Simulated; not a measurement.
## What Si on a C site does to wurtzite SiC, supercell

Aim: the local effect of Si on a C site, with both cells relaxed alike.

Program: an electronic-structure code. Level of theory: Kohn-Sham DFT, revPBE, PAW, plane waves. Results are calculated unless marked as measured.

**1. Starting point**

The cell holds 144 atoms: 72 Si and 72 C. Its edges and angles: a = 9.228 Å, b = 9.228 Å, c = 20.192 Å, α = 90.0°, β = 90.0°, γ = 120.0°. Wurtzite SiC (a = 3.076 A, c = 5.048 A), 3 x 3 x 4 conventional cells; positions undisplaced.

**2. Script and output**

The script builds the cell with ASE, so the structure can be rebuilt from this text. Only Γ is sampled; the cell is 7.9 Å or more across in its periodic directions. That is coarse for a crystal this narrow. A smearing of 0.025 eV is typed, for levels that come near the Fermi level; it changes nothing where a wide gap is open. Relaxations have a force tolerance of 0.05 eV/Å and at most 112 steps, at fixed cell. The atoms of both cells are relaxed, so that the comparison isn't against displaced atoms; any strain of the cell stays.

Contents of defect.py:

```python
import time
from pathlib import Path
import numpy as np
from ase.build import bulk
from ase.geometry import find_mic
import dft as az

u = bulk('SiC', 'wurtzite', a=3.076, c=5.048, u=0.375)
atoms = u.repeat([3, 3, 4])
atoms.wrap()
print(f"{len(atoms)} atoms ({atoms.get_chemical_formula()}), volume {atoms.get_volume():.1f} A^3")

def setup(atoms):
    return (
        az.Crystal.from_ase(atoms)
        .calculation()
        .functional("revpbe")
        .basis(450)
        .kpoints(1, 1, 1)
        .occupations("fermi_dirac", width=0.025)
    )

def relaxed(atoms):
    steps = []
    calc = setup(atoms).relax(force_tolerance=0.05, max_steps=112).forces()
    keep = lambda event: steps.append(event["data"]) if event["event"] == "relax_step" and event["data"].get("accepted", True) else None
    try:
        az.Session.from_yaml(calc.to_yaml()).plan(threads=4).execute(on_event=keep)
    except az.NonConvergedError as error:
        print("relaxation stopped at the step limit:", str(error).split(". ")[0])
    final = atoms.copy()
    if steps[-1].get("cell"):
        final.set_cell(steps[-1]["cell"]["cell_ang"])
    final.positions = steps[-1]["positions_ang"]
    print(f"{len(steps)} steps, energy change {steps[-1]['lagrangian_ev'] - steps[0]['lagrangian_ev']:+.3f} eV, largest force component {steps[-1]['allowed_force_max_ev_ang']:.3f} eV/A", flush=True)
    return final

def gap_of(report):
    e = np.concatenate(report["eigenvalues_ev"]); f = np.concatenate(report["occupations"])
    f = f / f.max()  # a half-filled level counts on both sides, so the gap is then zero
    return e[f > 0.3].max(), e[f < 0.7].min()

site = 71
where = atoms.positions[site].copy()
changed = atoms.copy()
changed[site].symbol = "Si"
valence = {'Si': 4, 'C': 4}
results = {}
for name, cell in (("as built", atoms), ("Si on site 71", changed)):
    start = time.time()
    final = relaxed(cell)
    final.set_constraint()
    out = setup(final).forces().band_table().populations(orbitals="intrinsic").run(threads=4)
    r = out.report
    rows = np.genfromtxt(Path(out.write_results(name.replace(" ", "_"))) / "populations.tsv", dtype=str, comments="#")
    q = np.array([valence[x] for x in final.symbols]) - np.bincount(rows[:, 0].astype(int), weights=rows[:, 4:].astype(float).sum(1))
    homo, lumo = gap_of(r)
    results[name] = r["free_energy_ev"]
    print(f"\n{name}: F = {r['free_energy_ev']:.4f} eV, gap {max(lumo - homo, 0):.3f} eV, moment {r['magnetization_mub']:.2f} muB, largest force {np.linalg.norm(r['forces_ev_ang'], axis=1).max():.3f} eV/A, {time.time() - start:.0f} s")
    centre = final.positions[site] if len(final) == len(atoms) else where
    where = centre
    d = np.linalg.norm(find_mic(final.positions - centre, final.cell)[0], axis=1)
    moved = np.linalg.norm(find_mic(final.positions - cell.positions, final.cell)[0], axis=1)
    print("  nearest the site: atom, distance (A), charge (e), move in the relaxation (A)")
    for a in np.argsort(d)[:9]:
        print(f"  {final.symbols[a]:2s}{a:4d} {d[a]:7.3f} {q[a]:+7.3f} {moved[a]:7.3f}")
    levels = np.sort(np.concatenate(r["eigenvalues_ev"])) - r["fermi_energy_ev"]
    middle = np.searchsorted(levels, 0)
    print("  levels about E_F (eV):", levels[max(middle - 6, 0) : middle + 6].round(2).tolist())
first, second = results.values()
print(f"\nF(changed) - F(as built) = {second - first:.3f} eV (no chemical potentials taken off)")
```

The run is started by

```
$ python defect.py
```

The program printed:

```text
144 atoms (C72Si72), volume 1489.1 A^3
3 steps, energy change -0.079 eV, largest force component 0.003 eV/A

as built: F = -64080.0256 eV, gap 2.289 eV, moment 0.00 muB, largest force 0.003 eV/A, 78 s
  nearest the site: atom, distance (A), charge (e), move in the relaxation (A)
  C   71   0.000  -1.085   0.006
  Si  54   1.881  +1.085   0.006
  Si  70   1.881  +1.085   0.006
  Si   6   1.881  +1.085   0.006
  Si  72   1.904  +1.085   0.006
  C   55   3.076  -1.085   0.006
  C   23   3.076  -1.085   0.006
  C    7   3.076  -1.085   0.006
  C   87   3.076  -1.085   0.006
  levels about E_F (eV): [-1.37, -1.37, -1.37, -1.2, -1.15, -1.15, 1.14, 1.14, 2.19, 2.19, 2.19, 2.19]
5 steps, energy change -5.037 eV, largest force component 0.003 eV/A

Si on site 71: F = -64461.2557 eV, gap 1.694 eV, moment 0.00 muB, largest force 0.004 eV/A, 117 s
  nearest the site: atom, distance (A), charge (e), move in the relaxation (A)
  Si  71   0.000  -0.257   0.017
  Si   6   2.134  +0.828   0.244
  Si  54   2.134  +0.828   0.244
  Si  70   2.134  +0.828   0.244
  Si  72   2.172  +0.881   0.297
  C  119   3.124  -1.084   0.048
  C   55   3.124  -1.084   0.048
  C    7   3.124  -1.084   0.048
  C  135   3.124  -1.084   0.048
  levels about E_F (eV): [-1.64, -1.48, -1.48, -1.32, -0.85, -0.85, 0.85, 0.85, 1.73, 1.73, 1.79, 1.87]

F(changed) - F(as built) = -381.230 eV (no chemical potentials taken off)
```

Wall time 3.3 min (4 threads of Intel Xeon Platinum 8488C (Sapphire Rapids), shared host); peak memory 2.4 GiB.

**3. Summary of results**

| Property | Result |
| --- | --- |
| distance to the 4 nearest Si | 1.887 → 2.143 Å on average |
| energy difference, no chemical potentials | -381.23 eV |
| charge on the site (intrinsic atomic orbitals) | -1.08 e (C) → -0.26 e (Si) |
| gap on the mesh | 2.29 → 1.69 eV |

**Reading.** With Si in place of C the distance from the site to its first shell goes from 1.887 to 2.143 Å for the 4 Si. The charges come from a minimal basis that differs from element to element, so they are compared loosely. The distance between filled and empty levels goes from 2.29 to 1.69 eV. One or two levels stand apart from the rest, and without them the printed levels keep a spacing of 2.17 eV, near the host's gap: the new atom puts a level into the gap. The changed cell keeps 6 symmetry operations, so a distortion of lower symmetry wasn't tested. Only the neutral cell was run, with its images one cell apart, and the energy difference becomes a formation energy only with chemical potentials. Unless the band edges fold onto the sampled k-points, the gap at this level is narrower than the printed one, by up to an eV in wide bands, and a small gap may close. Local and semilocal functionals put gaps too low. The library's default PAW files were made with PBE. The k-sampling is coarse for a crystal this narrow and wasn't tested: gaps can be off by tenths of an eV or more and small forces by their own size; differences on the same mesh are the more reliable part, a hybrid's apart.

[Logs are printed without paths, hosts, clocks, repeated set-up lines and the standing remarks that a program may print on its own settings, such as how far it seeks lower states.]

[Hosts, paths, dates, database ids (printed as entryN), source tags and the programs' standing remarks are cut or masked in the printed files.]

[Scripts of this kind were picked in part by their result: those with far moves, changed bonds, near-zero gaps or large misses at database cells are mostly left out.]
